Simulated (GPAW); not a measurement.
Computed results, one entry a study.

### Work function of puckered SnTe monolayer at several levels

The cell holds 4 atoms: 2 Sn and 2 Te. Cell: a = 4.625 Å, b = 4.525 Å, c = 17.156 Å, α = 90.0°, β = 90.0°, γ = 90.0°. Vacuum lies along c.

- method: GPAW, PAW setups; slab in vacuum (and 2 further levels or steps)
- program: GPAW 26.7.0
- settings of one run: mode pw, cutoff 400 eV, PBE, k mesh (6, 6), fermi-dirac smearing, smearing width 0.05 eV, nbands 200, dipole on, probe 4.8 Å, vac 7 Å
- cost: 10 runs, 66 min in all on 1 thread of Arm Neoverse V1, shared host (the runs of this entry)
- notes: Work functions of a gapped slab move with the place of the Fermi level in the gap; over the runs without a planted fault the highest filled level on the mesh lies 4.27 (RPBE) to 4.69 eV (LDA) under the upper vacuum level. The layer’s cell and atoms come from the relaxation; spin-orbit coupling and temperature are left out.
- work function, both faces (Fermi level placed in the gap by the smearing): 3.79 eV
- ionisation energy from the upper face (highest filled level on the mesh): 4.39 eV
- electron affinity from the upper face (lowest empty Kohn-Sham level on the mesh): 3.13 eV
- dipole along the normal: -4.7e-4 e Å, near the numerical noise

With plane waves and PBE the ionisation energy from the upper face is 4.39 eV and the Kohn-Sham electron affinity 3.13 eV. The levels nearest the Fermi level on the mesh lie 1.26 eV apart, so the slab is gapped there: the smearing puts the Fermi level inside the gap, and from either face the ionisation energy is the work function plus 0.60 eV. Both are Kohn-Sham levels on the mesh, and semilocal gaps are too small, so the affinity tends to come out too large and the ionisation energy too small.

[Hosts, paths, dates, database ids (printed as entryN), source tags and the programs' standing remarks are cut or masked in the printed files.]
